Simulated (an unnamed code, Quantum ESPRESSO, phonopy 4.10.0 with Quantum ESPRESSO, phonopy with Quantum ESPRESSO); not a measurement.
# Cs3SI (Pm-3m): what a setting does to phonons from forces

Aim: how the phonons of Cs3SI (Pm-3m) from displaced cells move with one setting.

Method: DFT LDA, scalar-relativistic, plane waves, JTH PAW pseudopotentials (first level), in Quantum ESPRESSO 7.5.

The structure was built from a prototype and need not be the compound's stable phase.

**1. The structure**

The structure is cubic, space group Pm-3m (No. 221). Conventional cell: a = 6.669 Å, b = 6.669 Å, c = 6.669 Å, α = 90.00°, β = 90.00°, γ = 90.00°. I has 12 Cs at 4.72 Å nearest. Nearest to S lie 6 Cs at 3.33 Å. Cs has 2 S at 3.33 Å and 8 Cs at 4.72 Å and 4 I at 4.72 Å nearest. Farther neighbours and most contacts between anions are not listed.

**2. A probe with smearing**

A cheap run with smearing and empty bands tells whether the crystal has a gap, which sets the smearing width and the k meshes later on.

This step: DFT LDA, scalar-relativistic, plane waves, PAW; PAW set soft_1 (unnamed code).

Contents of input.yaml:

```yaml
crystal:
  lattice:
    - [6.669, 0.0, 0.0]
    - [0.0, 6.669, 0.0]
    - [0.0, 0.0, 6.669]
  atoms:
    - { symbol: I, position: [0.0, 0.0, 0.0] }
    - { symbol: S, position: [0.5, 0.5, 0.5] }
    - { symbol: Cs, position: [0.5, 0.5, 0.0] }
    - { symbol: Cs, position: [0.5, 0.0, 0.5] }
    - { symbol: Cs, position: [0.0, 0.5, 0.5] }
kpoints:
  mp_grid: { grid: [4, 4, 4] }
hamiltonian:
  xc: lda
  pseudopotentials: { kind: paw, paw: { folder: soft_1 }, xc_functional: pbe }
scf:
  occupations: { method: gaussian, width: 0.1 }
output:
  forces: true
  stress: true
  eigenvalues: true
```

Started as:

```bash
$ dft run input.yaml --threads 4 --pin off --max-ram 9216MiB --backend cpu --events-out ev --progress --plain --runs-dir out
```

Numbers of over 12 decimals in the logs are rounded to 6 here.

The log of the run:

```text
Engine: dft, aarch64-unknown-linux-gnu
Pseudopotentials: kind: paw
Pseudopotential: I, paw, valence charge 17, recommended cutoff 420 eV (normal), soft_1/I.paw
Pseudopotential: S, paw, valence charge 6, recommended cutoff 420 eV (normal), soft_1/S.paw
Pseudopotential: Cs, paw, valence charge 9, recommended cutoff 420 eV (normal), soft_1/Cs.paw
Functional definition: SPW92
  exchange = slater_x
  correlation = pw_c
Crystal: 5 atoms, lattice volume = 296.608 Å³
Basis set: ecut = 420 eV, 5743 PW (Γ)
Bands: 30, of which v1, the nominal top of the filled ones, is band 25 counted from 1 (24 counted from 0)
Symmetry: 48 space group operations
Space group: Pm-3m (ITA 221), of the structure as read, at distance tolerance 6.7e-5 Å
k-points: 10 of 64
Non-local potential: I, projectors of the file, l = 0: 2, l = 1: 2, l = 2: 2, l = 3: 1
Non-local potential: S, projectors of the file, l = 0: 2, l = 1: 2, l = 2: 1
[...]
Σ components = -24745.972150   (vs F -24745.972150, Δ=0.00e0)
--- Forces (eV/Å), atoms counted from 1 ---
  atom   1  I     -0.00000000    -0.00000000    -0.00000000
  atom   2  S     -0.00000000    -0.00000000    -0.00000000
  atom   3  Cs     0.00000000    -0.00000000    -0.00000000
  atom   4  Cs    -0.00000000    -0.00000000    -0.00000000
  atom   5  Cs     0.00000000     0.00000000     0.00000000
  max |Σ_I F_I| component: 4.21e-30 eV/Å
--- Stress (GPa, compression-positive) ---
       -1.087297       0.000000       0.000000
        0.000000      -1.087297       0.000000
        0.000000       0.000000      -1.087297
  P = ⅓ Tr σ = -1.0873 GPa (-10.873 kbar)
--- Band table (eV; the first three rows and the last of 10) ---
  k-point 0: bands = [... 21 lower, 0.7922, 3.0042, 3.0042, 3.0042, 3.8260, 5.1318, 5.1318, 5.7436]
  k-point 1: bands = [... 21 lower, 0.7712, 2.4939, 2.9540, 2.9540, 4.3003, 5.3714, 5.4502, 5.8886]
  k-point 2: bands = [... 21 lower, 0.7506, 2.0736, 2.9087, 2.9087, 4.9994, 5.4330, 5.9647, 6.1228]
  k-point 9: bands = [... 21 lower, 0.7373, 1.8729, 1.8729, 1.8729, 5.5782, 5.8537, 5.8537, 5.8537]
[key lines of the parts left out:]
SCF converged after 9 iterations
Free energy (F): -24745.972150 eV
Fermi energy:    3.421840 eV
```

Run time: 2.4 s. Hardware: 4 threads of Arm Neoverse V2, shared host; peak memory 0.59 GiB.

Worked out from the results:

| Quantity | Value |
| --- | --- |
| pressure | -1.087 GPa |
| gap on the k-mesh | 0.8218 eV |
| volume per atom | 59.32 Å³ |

A gap of 0.82 eV opens on this mesh, so the crystal is taken as an insulator; the start stands at -1.1 GPa.

**3. Relaxing the cell, Quantum ESPRESSO LDA**

A level has its own equilibrium cell, which is sought here. Plane waves with JTH PAW potentials: the basis doesn't move with the atoms and converges with the cutoff.

This step: DFT LDA, scalar-relativistic, plane waves, JTH PAW pseudopotentials (Quantum ESPRESSO 7.5).

Contents of relax.py:

```python
import os
import numpy as np
from ase.io import read, write
from ase.calculators.espresso import Espresso, EspressoProfile
from ase.constraints import FixSymmetry
from ase.optimize import BFGS
from ase.filters import FrechetCellFilter

def calculator(label):
    return Espresso(profile=EspressoProfile(command='mpirun -n 4 pw.x -nk 4', pseudo_dir=os.path.abspath('pseudo')), directory=label,
                    pseudopotentials={'I': 'I.upf', 'S': 'S.upf', 'Cs': 'Cs.upf'}, kpts=(4, 4, 4),
                    input_data=dict(ecutwfc=70.0, ecutrho=350.0, occupations='smearing', smearing='gaussian', degauss=0.002, conv_thr=1e-10,
                                    mixing_beta=0.7, electron_maxstep=200, tprnfor=True, tstress=True, disk_io='none'))

atoms = read('POSCAR')
atoms.set_constraint(FixSymmetry(atoms, symprec=1e-3))
atoms.calc = calculator('relax')
opt = BFGS(FrechetCellFilter(atoms), trajectory='relax.traj')
if not opt.run(fmax=0.002, steps=80):
    raise RuntimeError('relaxation not converged')
print('cell', atoms.cell.cellpar().round(4), 'volume per atom', round(atoms.get_volume() / len(atoms), 4))
```

Contents of POSCAR:

```
I  S  Cs
 1.0000000000000000
     6.6689999999999996    0.0000000000000000    0.0000000000000000
     0.0000000000000000    6.6689999999999996    0.0000000000000000
     0.0000000000000000    0.0000000000000000    6.6689999999999996
 I   S   Cs 
   1   1   3
Direct
  0.0000000000000000  0.0000000000000000  0.0000000000000000
  0.5000000000000000  0.5000000000000000  0.5000000000000000
  0.5000000000000000  0.5000000000000000  0.0000000000000000
  0.5000000000000000  0.0000000000000000  0.5000000000000000
  0.0000000000000000  0.5000000000000000  0.5000000000000000
```

Started as:

```bash
$ python relax.py
```

The log of the run:

```text
[clock times left out]
Step          Energy          fmax
BFGS:    0   -22338.444014        0.377017
BFGS:    1   -22338.449997        0.367440
BFGS:    2   -22338.548928        0.058071
BFGS:    3   -22338.551065        0.008615
BFGS:    4   -22338.551096        0.000195
cell [ 6.4311  6.4311  6.4311 90.     90.     90.    ] volume per atom 53.197
```

Hardware: 4 MPI ranks.

The steps of the relaxation:

```tsv
step	energy less that of the first step (eV)	volume (Å³)
1	0.0000	296.61
2	-0.0060	295.65
3	-0.1049	262.22
4	-0.1071	266.55
5	-0.1071	265.98
```

```tsv
conventional cell, symmetrised	before	after	change
a (Å)	6.669	6.431	-3.6 %
b (Å)	6.669	6.431	-3.6 %
c (Å)	6.669	6.431	-3.6 %
volume (Å³/atom)	59.32	53.20	-10.3 %
```

The relaxed structure:

```cif
data_structure
_symmetry_space_group_name_H-M 'P 1'
_symmetry_Int_Tables_number 1
_cell_length_a 6.4311
_cell_length_b 6.4311
_cell_length_c 6.4311
_cell_angle_alpha 90.000
_cell_angle_beta 90.000
_cell_angle_gamma 90.000
_cell_volume 265.98
loop_
_atom_site_label
_atom_site_type_symbol
_atom_site_fract_x
_atom_site_fract_y
_atom_site_fract_z
_atom_site_occupancy
I1 I 0.00000 0.00000 0.00000 1
S2 S 0.50000 0.50000 0.50000 1
Cs3 Cs 0.50000 0.50000 0.00000 1
Cs4 Cs 0.50000 0.00000 0.50000 1
Cs5 Cs 0.00000 0.50000 0.50000 1
```

Worked out from the results:

* volume per atom: 53.20 Å³

The cutoff is raised for this step, since the stress converges more slowly than the forces and a low one would shrink the cell.

**4. Displaced cells, cutoff 52 Ry**

At the zone centre all cells move alike, so single atoms of the unit cell are moved, by 0.02 Å along the few directions that symmetry leaves unlike.

Contents of forces.py:

```python
import os
import numpy as np
from ase.io import read, write
from ase.calculators.espresso import Espresso, EspressoProfile
from glob import glob

def calculator(label):
    return Espresso(profile=EspressoProfile(command='mpirun -n 4 pw.x -nk 4', pseudo_dir=os.path.abspath('pseudo')), directory=label,
                    pseudopotentials={'I': 'I.upf', 'S': 'S.upf', 'Cs': 'Cs.upf'}, kpts=(4, 4, 4),
                    input_data=dict(ecutwfc=52.0, ecutrho=260.0, occupations='smearing', smearing='gaussian', degauss=0.002, conv_thr=1e-10,
                                    mixing_beta=0.7, electron_maxstep=200, tprnfor=True, tstress=False, disk_io='none'))

forces = []
for name in sorted(glob('POSCAR-*')):
    atoms = read(name, format='vasp')
    atoms.calc = calculator(name.replace('POSCAR', 'disp'))
    forces.append(atoms.get_forces())
    print(name, 'energy', round(atoms.get_potential_energy(), 6), 'eV  largest force', round(float(abs(forces[-1]).max()), 5), 'eV/A', flush=True)
np.save('forces.npy', np.array(forces))
```

Contents of POSCAR:

```
I  S  Cs
 1.0000000000000000
     6.4311056000000031    0.0000000000000000    0.0000000000000000
     0.0000000000000000    6.4311056000000031    0.0000000000000000
     0.0000000000000000    0.0000000000000000    6.4311056000000031
 I   S   Cs 
   1   1   3
Direct
  0.0000000000000000  0.0000000000000000  0.0000000000000000
  0.5000000000000000  0.5000000000000000  0.5000000000000000
  0.5000000000000000  0.5000000000000000  0.0000000000000000
  0.5000000000000000  0.0000000000000000  0.5000000000000000
  0.0000000000000000  0.5000000000000000  0.5000000000000000
```

Contents of displace.py:

```python
import phonopy
from phonopy.interface.calculator import read_crystal_structure, write_supercells_with_displacements

cell, info = read_crystal_structure('POSCAR', interface_mode='vasp')
ph = phonopy.Phonopy(cell, supercell_matrix=[1, 1, 1], primitive_matrix='P')
ph.generate_displacements(distance=0.02)
write_supercells_with_displacements('vasp', ph.supercell, ph.supercells_with_displacements)
ph.save('phonopy_disp.yaml')
print(len(ph.supercells_with_displacements), 'displaced supercells of', len(ph.supercell), 'atoms')
```

Started as:

```bash
$ python displace.py
$ python forces.py
```

The log of the run:

```text
POSCAR-001 energy -22338.521987 eV  largest force 0.00466 eV/A
POSCAR-002 energy -22338.521497 eV  largest force 0.05646 eV/A
POSCAR-003 energy -22338.521621 eV  largest force 0.05253 eV/A
```

The largest force components lie between 0.0047 and 0.056 eV/Å; forces this small want a tight SCF. The forces are taken at 52 Ry, well under the cutoff of the relaxation, so they carry a larger basis error.

**5. From forces to phonons, cutoff 52 Ry**

Forces over shifts give the constants, symmetry fills in the rest, and the drift of the forces is removed so that the acoustic modes vanish at Γ.

Contents of phonons.py:

```python
import numpy as np
import phonopy

ph = phonopy.load('phonopy_disp.yaml', produce_fc=False, is_nac=False)
f = np.load('forces.npy')
ph.forces = f - f.mean(axis=1, keepdims=True)
ph.produce_force_constants()
ph.symmetrize_force_constants()
ph.run_qpoints([[0, 0, 0]])
print('THz', np.round(ph.qpoints.frequencies[0], 3))
ph.set_irreps([0, 0, 0], degeneracy_tolerance=0.05)
ph.show_irreps()
```

Started as:

```bash
$ python phonons.py
```

The log of the run:

```text
THz [-1.089 -1.089 -1.089 -0.867 -0.867 -0.867  0.     0.     0.     0.896
  0.896  0.896  4.931  4.931  4.931]

-------------------------------
  Irreducible representations
-------------------------------
q-point: [0. 0. 0.]
Point group: m-3m
Point group at q-point: m-3m

Original rotation matrices:

     1         2         3         4         5         6
 --------  --------  --------  --------  --------  --------
  1  0  0  -1  0  0   0 -1  0   0  1  0  -1  0  0   1  0  0
  0  1  0   0 -1  0   1  0  0  -1  0  0   0 -1  0   0  1  0
  0  0  1   0  0 -1   0  0  1   0  0 -1   0  0  1   0  0 -1

     7         8         9        10        11        12
 --------  --------  --------  --------  --------  --------
  0  1  0   0 -1  0   1  0  0  -1  0  0   0 -1  0   0  1  0
 -1  0  0   1  0  0   0 -1  0   0  1  0  -1  0  0   1  0  0
  0  0  1   0  0 -1   0  0 -1   0  0  1   0  0 -1   0  0  1

    13        14        15        16        17        18
 --------  --------  --------  --------  --------  --------
 -1  0  0   1  0  0   0  1  0   0 -1  0   0  0  1   0  0 -1
  0  1  0   0 -1  0   1  0  0  -1  0  0   1  0  0  -1  0  0
  0  0 -1   0  0  1   0  0 -1   0  0  1   0  1  0   0 -1  0

    19        20        21        22        23        24
 --------  --------  --------  --------  --------  --------
  0  0  1   0  0 -1   0  0  1   0  0 -1   0  0  1   0  0 -1
  0 -1  0   0  1  0  -1  0  0   1  0  0   0  1  0   0 -1  0
  1  0  0  -1  0  0   0 -1  0   0  1  0  -1  0  0   1  0  0

    25        26        27        28        29        30
 --------  --------  --------  --------  --------  --------
  0  0 -1   0  0  1   0  0 -1   0  0  1   0  0 -1   0  0  1
  1  0  0  -1  0  0   0 -1  0   0  1  0  -1  0  0   1  0  0
  0 -1  0   0  1  0  -1  0  0   1  0  0   0  1  0   0 -1  0

    31        32        33        34        35        36
 --------  --------  --------  --------  --------  --------
  0  0 -1   0  0  1   0  1  0   0 -1  0   1  0  0  -1  0  0
[...]
37        38        39        40        41        42
 --------  --------  --------  --------  --------  --------
[...]
43        44        45        46        47        48
 --------  --------  --------  --------  --------  --------
[...]
Transformation matrix:

 1.000  0.000  0.000
 0.000  1.000  0.000
 0.000  0.000  1.000

Rotation matrices after transformation matrix:

     E         i        C4        S4       C4^2       sgh
 --------  --------  --------  --------  --------  --------
[...]
C4        S4       C4^2       sgh       C2        sgd
 --------  --------  --------  --------  --------  --------
[...]
C4^2       sgh       C2        sgd       C3        S6
 --------  --------  --------  --------  --------  --------
[...]
C2        sgd       C3        S6        C4        S4
 --------  --------  --------  --------  --------  --------
[...]
C3        S6        C2        sgd       C3        S6
 --------  --------  --------  --------  --------  --------
[...]
C4        S4        C3        S6        C4        S4
 --------  --------  --------  --------  --------  --------
[...]
0  1  0   0 -1  0   0  0  1   0  0 -1   0  0  1   0  0 -1
  1  0  0  -1  0  0   1  0  0  -1  0  0   0 -1  0   0  1  0

    C3        S6        C2        sgd       C3        S6
 --------  --------  --------  --------  --------  --------
  0 -1  0   0  1  0  -1  0  0   1  0  0   0 -1  0   0  1  0
  0  0  1   0  0 -1   0  0  1   0  0 -1   0  0 -1   0  0  1
 -1  0  0   1  0  0   0  1  0   0 -1  0   1  0  0  -1  0  0

    C2        sgd       C3        S6        C4        S4
 --------  --------  --------  --------  --------  --------
 -1  0  0   1  0  0   0  1  0   0 -1  0   1  0  0  -1  0  0
  0  0 -1   0  0  1   0  0 -1   0  0  1   0  0 -1   0  0  1
  0 -1  0   0  1  0  -1  0  0   1  0  0   0  1  0   0 -1  0

Character table:

  1 (  -1.089): T1u
    ( 3,   0.0) ( 3, 180.0) ( 1,   0.0) ( 1, 180.0) ( 1, 180.0) ( 1,   0.0)
    ( 1,   0.0) ( 1, 180.0) ( 1, 180.0) ( 1,   0.0) ( 1, 180.0) ( 1,   0.0)
    ( 1, 180.0) ( 1,   0.0) ( 1, 180.0) ( 1,   0.0) ( 0,   0.0) ( 0,   0.0)
    ( 1, 180.0) ( 1,   0.0) ( 0,   0.0) ( 0,   0.0) ( 1,   0.0) ( 1, 180.0)
    ( 0,   0.0) ( 0,   0.0) ( 1, 180.0) ( 1,   0.0) ( 0,   0.0) ( 0,   0.0)
    ( 1,   0.0) ( 1, 180.0) ( 0,   0.0) ( 0,   0.0) ( 1,   0.0) ( 1, 180.0)
    ( 0,   0.0) ( 0,   0.0) ( 1, 180.0) ( 1,   0.0) ( 0,   0.0) ( 0,   0.0)
    ( 1, 180.0) ( 1,   0.0) ( 0,   0.0) ( 0,   0.0) ( 1,   0.0) ( 1, 180.0)

  4 (  -0.867): T2u
    ( 3,   0.0) ( 3, 180.0) ( 1, 180.0) ( 1,   0.0) ( 1, 180.0) ( 1,   0.0)
    ( 1, 180.0) ( 1,   0.0) ( 1, 180.0) ( 1,   0.0) ( 1,   0.0) ( 1, 180.0)
    ( 1, 180.0) ( 1,   0.0) ( 1,   0.0) ( 1, 180.0) ( 0,   0.0) ( 0,   0.0)
    ( 1,   0.0) ( 1, 180.0) ( 0,   0.0) ( 0,   0.0) ( 1, 180.0) ( 1,   0.0)
    ( 0,   0.0) ( 0,   0.0) ( 1,   0.0) ( 1, 180.0) ( 0,   0.0) ( 0,   0.0)
    ( 1, 180.0) ( 1,   0.0) ( 0,   0.0) ( 0,   0.0) ( 1, 180.0) ( 1,   0.0)
    ( 0,   0.0) ( 0,   0.0) ( 1,   0.0) ( 1, 180.0) ( 0,   0.0) ( 0,   0.0)
    ( 1,   0.0) ( 1, 180.0) ( 0,   0.0) ( 0,   0.0) ( 1, 180.0) ( 1,   0.0)

  7 (  -0.000): T1u
[...]
10 (   0.896): T1u
[...]
13 (   4.931): T1u
    ( 3,   0.0) ( 3, 180.0) ( 1,   0.0) ( 1, 180.0) ( 1, 180.0) ( 1,   0.0)
    ( 1,   0.0) ( 1, 180.0) ( 1, 180.0) ( 1,   0.0) ( 1, 180.0) ( 1,   0.0)
    ( 1, 180.0) ( 1,   0.0) ( 1, 180.0) ( 1,   0.0) ( 0,   0.0) ( 0,   0.0)
    ( 1, 180.0) ( 1,   0.0) ( 0,   0.0) ( 0,   0.0) ( 1,   0.0) ( 1, 180.0)
    ( 0,   0.0) ( 0,   0.0) ( 1, 180.0) ( 1,   0.0) ( 0,   0.0) ( 0,   0.0)
    ( 1,   0.0) ( 1, 180.0) ( 0,   0.0) ( 0,   0.0) ( 1,   0.0) ( 1, 180.0)
    ( 0,   0.0) ( 0,   0.0) ( 1, 180.0) ( 1,   0.0) ( 0,   0.0) ( 0,   0.0)
    ( 1, 180.0) ( 1,   0.0) ( 0,   0.0) ( 0,   0.0) ( 1,   0.0) ( 1, 180.0)
```

Numbers from this step:

| Item | Value |
| --- | --- |
| highest optical zone-centre mode (no LO-TO term) | 164.5 cm⁻¹ |
| lowest optical zone-centre mode | -36.34 cm⁻¹ |

No LO-TO term; unit eigenvectors of the mass-weighted matrix. The modes at Γ (shares of kinetic energy by element, %) (negative means imaginary):

```tsv
mode	frequency (cm⁻¹)	symmetry	I %	S %	Cs %
1	-36.3	T1u	43	4	52
2	-36.3	T1u	43	4	52
3	-36.3	T1u	43	4	52
4	-28.9	T2u	0	0	100
5	-28.9	T2u	0	0	100
6	-28.9	T2u	0	0	100
7	0.0	T1u	23	6	71
8	0.0	T1u	23	6	71
9	0.0	T1u	23	6	71
10	29.9	T1u	34	17	49
11	29.9	T1u	34	17	49
12	29.9	T1u	34	17	49
13	164.5	T1u	0	72	27
14	164.5	T1u	0	72	27
15	164.5	T1u	0	72	27
```

Displacements in mode 1 (-36.3 cm⁻¹), the largest set to 1:
```
I1  -0.03  0.42  1.00
S2  -0.02  0.27  0.63
Cs3  0.02 -0.31  0.33
Cs4  0.02  0.14 -0.72
Cs5 -0.01 -0.31 -0.72
```

Displacements in mode 10 (29.9 cm⁻¹), the largest set to 1:
```
I1   0.00 -0.70  0.28
S2   0.00  1.00 -0.41
Cs3  0.00 -0.18 -0.32
Cs4  0.00  0.78  0.07
Cs5  0.00 -0.18  0.07
```

The lowest optical mode at Γ is imaginary, 36i cm⁻¹.

**6. Forces on displaced atoms, cutoff 16 Ry**

The cutoff sets the plane-wave basis or, with atomic orbitals, the real-space grid on which the energy ripples as atoms move; second derivatives magnify both errors, so it is scanned.

Edit forces.py of step 4 so:

```diff
@@ -9,3 +9,3 @@
                     pseudopotentials={'I': 'I.upf', 'S': 'S.upf', 'Cs': 'Cs.upf'}, kpts=(4, 4, 4),
-                    input_data=dict(ecutwfc=52.0, ecutrho=260.0, occupations='smearing', smearing='gaussian', degauss=0.002, conv_thr=1e-10,
+                    input_data=dict(ecutwfc=16.0, ecutrho=80.0, occupations='smearing', smearing='gaussian', degauss=0.002, conv_thr=1e-10,
                                     mixing_beta=0.7, electron_maxstep=200, tprnfor=True, tstress=False, disk_io='none'))
```

POSCAR is that of step 4.

displace.py is that of step 4.

Started as:

```bash
$ python displace.py
$ python forces.py
```

The log of the run:

```text
POSCAR-001 energy -22325.639652 eV  largest force 0.00431 eV/A
POSCAR-002 energy -22325.639146 eV  largest force 0.06139 eV/A
POSCAR-003 energy -22325.639233 eV  largest force 0.05804 eV/A
```

Hardware: 4 MPI ranks.

The largest force components lie between 0.0043 and 0.061 eV/Å; forces this small want a tight SCF.

**7. Force constants by phonopy, cutoff 16 Ry**

phonons.py is that of step 5.

Started as:

```bash
$ python phonons.py
```

The log of the run:

```text
THz [-0.96  -0.96  -0.96  -0.777 -0.777 -0.777 -0.    -0.     0.     0.861
  0.861  0.861  5.111  5.111  5.111]

-------------------------------
  Irreducible representations
-------------------------------
q-point: [0. 0. 0.]
Point group: m-3m
Point group at q-point: m-3m

Original rotation matrices:

     1         2         3         4         5         6
 --------  --------  --------  --------  --------  --------
  1  0  0  -1  0  0   0 -1  0   0  1  0  -1  0  0   1  0  0
  0  1  0   0 -1  0   1  0  0  -1  0  0   0 -1  0   0  1  0
  0  0  1   0  0 -1   0  0  1   0  0 -1   0  0  1   0  0 -1

     7         8         9        10        11        12
 --------  --------  --------  --------  --------  --------
[...]
13        14        15        16        17        18
 --------  --------  --------  --------  --------  --------
[...]
37        38        39        40        41        42
[...]
43        44        45        46        47        48
[...]
Transformation matrix:

 1.000  0.000  0.000
 0.000  1.000  0.000
[...]
C2        sgd       C3        S6        C4        S4
[...]
C3        S6        C2        sgd       C3        S6
[...]
C4        S4        C3        S6        C4        S4
[...]
C3        S6        C2        sgd       C3        S6
 --------  --------  --------  --------  --------  --------
[...]
C2        sgd       C3        S6        C4        S4
 --------  --------  --------  --------  --------  --------
[...]
0  0 -1   0  0  1   0  0 -1   0  0  1   0  0 -1   0  0  1
  0 -1  0   0  1  0  -1  0  0   1  0  0   0  1  0   0 -1  0

Character table:

  1 (  -0.960): T1u
    ( 3,   0.0) ( 3, 180.0) ( 1,   0.0) ( 1, 180.0) ( 1, 180.0) ( 1,   0.0)
    ( 1,   0.0) ( 1, 180.0) ( 1, 180.0) ( 1,   0.0) ( 1, 180.0) ( 1,   0.0)
    ( 1, 180.0) ( 1,   0.0) ( 1, 180.0) ( 1,   0.0) ( 0,   0.0) ( 0,   0.0)
[...]
4 (  -0.777): T2u
[...]
7 (  -0.000): T1u
[...]
10 (   0.861): T1u
[...]
13 (   5.111): T1u
[...]
( 0,   0.0) ( 0,   0.0) ( 1, 180.0) ( 1,   0.0) ( 0,   0.0) ( 0,   0.0)
    ( 1, 180.0) ( 1,   0.0) ( 0,   0.0) ( 0,   0.0) ( 1,   0.0) ( 1, 180.0)
```

The highest optical mode goes from 164 cm⁻¹ in the first run to 170 cm⁻¹ in the same cell.

(Continued in part 2 of 2.)

[Host names and launcher messages were left out of these logs when they were recorded.]

[Logs are printed without paths, hosts, clocks, repeated set-up lines and the standing remarks that a program may print on its own settings, such as how far it seeks lower states.]

[Hosts, paths, dates, database ids (printed as entryN), source tags and the programs' standing remarks are cut or masked in the printed files.]
